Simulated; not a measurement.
# YP (model cell, started as wurtzite): phonons and vibrational spectra

How does YP (model cell, started as wurtzite) vibrate, and is this structure a minimum?

Method: DFT PBEsol, scalar-relativistic, plane waves, PAW.

Report form: the programs' logs are mostly left out.

The structure was built from a prototype and need not be the compound's stable phase.

## 1. Starting point

Symmetry: P6_3mc, No. 186, hexagonal system. The conventional cell has a = 4.375 Å, b = 4.375 Å, c = 7.144 Å, α = 90.00°, β = 90.00°, γ = 120.00°. Nearest to Y lie 4 P at 2.68 Å. Nearest to P lie 4 Y at 2.68 Å. Farther neighbours are not listed.

## 2. Bringing the structure to rest, k-mesh 6×6×4, smearing width 0.02 eV

The cell and atoms are relaxed, since residual forces and stress would shift the frequencies.

Contents of input.yaml:

```yaml
crystal:
  lattice:
    - [4.37479, 0.0, 0.0]
    - [-2.18739, 3.78868, 0.0]
    - [0.0, 0.0, 7.14403]
  atoms:
    - { symbol: "Y", position: [0.333333, 0.666667, 0.0] }
    - { symbol: "Y", position: [0.666667, 0.333333, 0.5] }
    - { symbol: P, position: [0.333333, 0.666667, 0.375] }
    - { symbol: P, position: [0.666667, 0.333333, 0.875] }
kpoints:
  mp_grid: { grid: [6, 6, 4] }
hamiltonian:
  xc: pbesol
scf:
  occupations: { method: gaussian, width: 0.02 }
output:
  forces: true
  stress: true
  eigenvalues: true
  write_density: true
  write_potential: true
  elf: true
  volumetric_format: npy
relax:
  adjacent_minimum: "off"
  f_tol: 0.005
  max_steps: 80
  cell: { stress_tol: 0.05 }
```

Command:

```
> dft run input.yaml --threads 4 --pin off --max-ram 7168MiB --backend cpu --events-out ev --progress --plain --runs-dir out
```

Elapsed: 16 s, on 4 threads of Arm Neoverse V2, shared host; peak memory 0.4 GiB.

Step by step:

| step | energy less that of the first step (eV) | largest force component (eV/Å) | pressure (GPa) | volume (Å³) |
| --- | --- | --- | --- | --- |
| 1 | 0.0000 | 0.1860 | 0.58 | 118.41 |
| 2 | -0.1232 | 0.1523 | -0.99 | 120.41 |
| 3 | -0.3041 | 0.3245 | -0.69 | 117.31 |
| 4 | -0.5861 | 0.5099 | -0.61 | 113.71 |
| 5 | -0.9405 | 0.5614 | -0.08 | 109.58 |
| 6 | -1.1752 | 0.1992 | 1.54 | 106.19 |
| 7 | -1.0442 | 0.1366 | -2.07 | 111.71 |
| 8 | -1.1954 | 0.0018 | 0.07 | 108.12 |
| 9 | -1.1954 | 0.0003 | 0.00 | 108.24 |
| 10* | -1.1975 | 0.0003 | 0.04 | 108.24 |
| 11 | -1.1975 | 0.0000 | 0.00 | 108.30 |
| 12* | -1.1975 | 0.0000 | 0.00 | 108.30 |

Relaxation steps marked * repeat the geometry before them on a plane-wave basis chosen anew for their cell, so energy and pressure can jump there. Relaxation step 7 was tried and not accepted.

Forces are held to the 12 operations that the run works with; a distortion that breaks them can't arise in this run.

| cell as run | before | after | change |
| --- | --- | --- | --- |
| a (Å) | 4.375 | 4.747 | +8.5 % |
| b (Å) | 4.375 | 4.747 | +8.5 % |
| c (Å) | 7.144 | 5.550 | -22.3 % |
| volume (Å³/atom) | 29.60 | 27.08 | -8.5 % |

The atoms that moved most (Å, as changes of fractional coordinates times the final cell):

| atom | dx | dy | dz | length |
| --- | --- | --- | --- | --- |
| Y2 | 0.000 | 0.000 | -0.347 | 0.347 |
| P3 | 0.000 | 0.000 | 0.347 | 0.347 |
| P4 | 0.000 | 0.000 | 0.347 | 0.347 |
| Y1 | 0.000 | 0.000 | -0.347 | 0.347 |

Final coordinates:

```xyz
4
Lattice="4.7468 0.0000 0.0000 -2.3734 4.1109 0.0000 0.0000 0.0000 5.5499" Properties=species:S:1:pos:R:3 pbc="T T T"
Y     0.0000    2.7406   -0.3469
Y     2.3734    1.3703    2.4281
P     0.0000    2.7406    2.4281
P     2.3734    1.3703    5.2031
```

This step gave:

* pressure: 9.00e-4 GPa
* volume per atom: 27.08 Å³
* gap on the k-mesh: 0 eV

Valence density in the ac plane at fractional y = 0.333, with atoms of Y and P within 0.2 Å of it. It is the smooth field of the valence electrons, not physical close to the nuclei.

Ten steps, logarithmic in the rise over the least value, from '0' (0.0 e/Å³) to '9' (3.6 e/Å³), each cell a mean:
```
21112356514654
21112356545653
10001245666543
10000234555432
00000123444321
11111113455321
12221125787631
22222247999852
23332358999963
22332348999863
22222236898742
11111124566421
00000123444321
00000124455432
10001235666542
21111346656653
```
Columns run along a (4.7 Å), rows up along c (5.5 Å). Atoms in or near the plane, at fractional coordinates: Y at (0.67, 0.44), P at (0.67, 0.94).

ELF in the ac plane at fractional y = 0.333, with atoms of Y and P within 0.2 Å of it. It is the smooth field of the valence electrons, not physical close to the nuclei.

Ten even steps from '0' (0.01) to '9' (0.84), each cell a mean:
```
20002698200798
20002699402898
20001699878997
10001479999985
11111234555442
24442111233111
36764104798511
47885128999941
58885249858961
48885239979951
47775116999721
35653101465201
12222122333222
10001367888864
20001589999996
20001699635997
```
Columns run along a (4.7 Å), rows up along c (5.5 Å). Atoms in or near the plane, at fractional coordinates: Y at (0.67, 0.44), P at (0.67, 0.94).

Electrostatic potential energy in the ac plane at fractional y = 0.333, with atoms of Y and P within 0.2 Å of it. With pseudopotentials it is smooth inside the atoms' cores, unlike the true potential.

Values in eV, 16 rows by 14 columns, each cell a mean:
```
  7   6   5   5   7   8   4 -22 -51 -54 -54 -29  -1   7
  8   6   5   6   7   8   5 -16 -46 -54 -50 -22   1   8
  8   7   7   7   8   9   7  -2 -20 -32 -25  -5   6   9
 10   9   8   9   9  10   9   7   2  -1   1   6   9  10
 10  10  10  10  10  10   9   8   6   5   6   7   9  10
 10  11  11  11  10   9   7   4   0  -3  -1   3   6   9
 10  10  11  11  10   8   4  -6 -20 -27 -23  -9   2   7
  9  10  10  10   9   6  -1 -23 -42 -49 -45 -27  -6   5
  8   9  10  10   9   5  -5 -33 -50 -54 -53 -37 -11   4
  8  10  10  10   9   6  -3 -28 -47 -53 -50 -33  -9   4
  9  10  10  10   9   7   2 -14 -31 -39 -34 -17  -1   6
 10  11  11  11  10   9   6   1  -7 -11  -9  -1   5   8
 10  10  10  10  10  10   9   7   5   4   4   6   8  10
 10   9   9   9  10  10  10   8   5   3   4   7   9  10
  9   8   7   8   9   9   8   3  -8 -15 -10   1   7   9
  8   7   6   6   8   8   6  -9 -37 -49 -42 -15   3   8
```
Columns run along a (4.7 Å; values clipped at the 3rd and 97th percentile), rows up along c (5.5 Å). Atoms in or near the plane, at fractional coordinates: Y at (0.67, 0.44), P at (0.67, 0.94).

In this step the volume went from 29.60 to 27.08 Å³/atom.

## 3. Relaxation, k-mesh 9×9×8, smearing width 0.1 eV

The relaxation is repeated from its end, on the mesh and smearing that suit the cell and gap now reached.

input.yaml, the sections that differ from step 2:

```yaml
crystal:
  lattice:
    - [4.7468439861, -3.1323e-06, 0.0]
    - [-2.3734192804, 4.1108890459, 0.0]
    - [0.0, 0.0, 5.5499374269]
  atoms:
    - { symbol: "Y", position: [0.3333333333, 0.6666666667, -0.0625002588] }
    - { symbol: "Y", position: [0.6666666667, 0.3333333333, 0.4374997412] }
    - { symbol: P, position: [0.3333333333, 0.6666666667, 0.4375002588] }
    - { symbol: P, position: [0.6666666667, 0.3333333333, 0.9375002588] }
kpoints:
  mp_grid: { grid: [9, 9, 8] }
scf:
  occupations: { method: gaussian, width: 0.1 }
# hamiltonian, output, relax: as in step 2
```

The job ended after 7.7 s (4 threads; peak memory 0.47 GiB).

Little changed from the start: no atom moved by 0.005 Å and no cell edge by 0.1 %.

Numbers from this step:

| Item | Value |
| --- | --- |
| pressure | 9.79e-4 GPa |
| volume per atom | 27.05 Å³ |

In this step the volume went from 27.08 to 27.05 Å³/atom.

## 4. Relaxing to small forces for the phonons

Phonons need a cell at rest on their own settings, so the relaxation is repeated with tight tolerances on forces and stress, using the mesh and the filling of the phonon run that follows.

Contents of input.yaml:

```yaml
crystal:
  lattice:
    - [4.7464686922, -3.1321e-06, 0.0]
    - [-2.3732316337, 4.1105640318, 0.0]
    - [0.0, 0.0, 5.5454085333]
  atoms:
    - { symbol: "Y", position: [0.3333333333, 0.6666666667, -0.0625] }
    - { symbol: "Y", position: [0.6666666667, 0.3333333333, 0.4375] }
    - { symbol: P, position: [0.3333333333, 0.6666666667, 0.4375] }
    - { symbol: P, position: [0.6666666667, 0.3333333333, 0.9375] }
kpoints:
  mp_grid: { grid: [10, 10, 8] }
hamiltonian:
  xc: pbesol
scf:
  occupations: { method: methfessel_paxton, width: 0.15 }
output:
  forces: true
  stress: true
  eigenvalues: true
relax:
  adjacent_minimum: "off"
  f_tol: 0.001
  max_steps: 60
  cell: { stress_tol: 0.01 }
```

Wall time 4.4 s (4 threads); peak memory 0.48 GiB; 17 s of CPU time.

Little changed from the start: no atom moved by 0.005 Å and no cell edge by 0.1 %.

This step gave:

| Property | Result |
| --- | --- |
| pressure | 0.003829 GPa |

The forces vanish by symmetry and the pressure is 0.004 GPa, within the tolerances set. The cell now holds 27.05 Å³/atom. Within 0.01 Å the structure now has space group P6_3/mmc, not the P6_3mc of the start.

## 5. Phonons on a q mesh

The mesh has a single point along some directions, so zone-edge points there are not solved. Linear response on a 2×2×1 q mesh gives force constants as far as a supercell of that size would.

input.yaml, the sections that differ from step 4:

```yaml
output:
  eigenvalues: true
phonons:
  method: dfpt
  qmesh: [2, 2, 1]
  temperatures: { t_max: 1000, t_step: 50 }
  qpath:
    path:
      - [[0.0, 0.0, 0.0], [0.5, 0.0, 0.0], [0.33333333, 0.33333333, 0.0], [0.0, 0.0, 0.0], [0.0, 0.0, 0.5], [0.5, 0.0, 0.5], [0.33333333, 0.33333333, 0.5], [0.0, 0.0, 0.5]]
      - [[0.5, 0.0, 0.5], [0.5, 0.0, 0.0]]
      - [[0.33333333, 0.33333333, 0.5], [0.33333333, 0.33333333, 0.0]]
    npoints: 10
# crystal, kpoints, hamiltonian, scf: as in step 4
# relax: removed
```

Wall time 88 s (4 threads); peak memory 1.5 GiB; 5.7 min of CPU time.

This step gave:

| Quantity | Value |
| --- | --- |
| sum-rule residual before enforcement | 2.67e-5 eV/Å² |
| point group | 6/mmm |
| highest optical mode at the zone centre (no LO-TO term) | 290.0 cm⁻¹ |
| lowest optical zone-centre mode | 121.7 cm⁻¹ |
| lowest mode on the q mesh (acoustic modes at Γ apart) | 25.24 cm⁻¹ |
| highest frequency at a solved wavevector (no LO-TO term at Γ) | 290.0 cm⁻¹ |

Frequencies (cm⁻¹) solved at each irreducible wavevector; negative means imaginary. Frequencies by wavevector, by row:

| q in reciprocal lattice units | star | mode 1 | mode 2 | mode 3 | mode 4 | mode 10 | mode 11 | mode 12 |
| --- | --- | --- | --- | --- | --- | --- | --- | --- |
| 0 0 0 | 1 | 0 | 0 | 0 | 121.7 | 277.9 | 277.9 | 290 |
| 0 -0.5 0 | 3 | 25.2 | 93 | 125.9 | 131.3 | 280.2 | 282.9 | 284.3 |

Symmetry leaves 2 wavevectors to solve. The lowest mode among them, the acoustic zeros apart, lies at q = (0, -0.5, 0) and is real, 25.2 cm⁻¹.

## 6. Outcome

```yaml
space_group_after_relaxation_within_0p01_a: P6_3/mmc
volume_per_atom: 27.0 Å³
electronic_character: no gap on this mesh
highest_optical_mode_at_the_zone_centre_no_lo_to_term: 290 cm⁻¹
lowest_optical_zone_centre_mode: 122 cm⁻¹
lowest_mode_on_the_q_mesh_acoustic_modes_at_gamma_apart: 25.2 cm⁻¹
imaginary_modes_on_the_2x2x1_q_mesh: none
```

In words: The structure is a minimum as far as tested: no mode is imaginary at the 2 irreducible wavevectors of the 2×2×1 mesh, and the softest away from the acoustic zeros lies at 25 cm⁻¹. The optical modes at Γ span 122 to 290 cm⁻¹. The q mesh is too sparse to interpolate, so only the solved wavevectors are given. The relaxed cell left the space group of the starting entry, even within 0.1 Å, so it may not be the phase that the entry, or a measurement on it, describes. With no gap, or one that is small against the smearing, the frequencies hang on the k mesh and the smearing, most of all near Kohn anomalies. A semilocal functional can close a gap that the real compound would have, so the metallic treatment may be an artefact of the level. A phonon run warned that its eigensolver left some bands unconverged in a pass. The starting cell was built on a prototype and not taken from a measurement, so the phase need not exist. These are harmonic frequencies at zero temperature: anharmonic shifts, linewidths and thermal expansion are left out.

[Logs are printed without paths, hosts, clocks, repeated set-up lines and the standing remarks that a program may print on its own settings, such as how far it seeks lower states.]

[Hosts, paths, dates, database ids (printed as entryN), source tags and the programs' standing remarks are cut or masked in the printed files.]
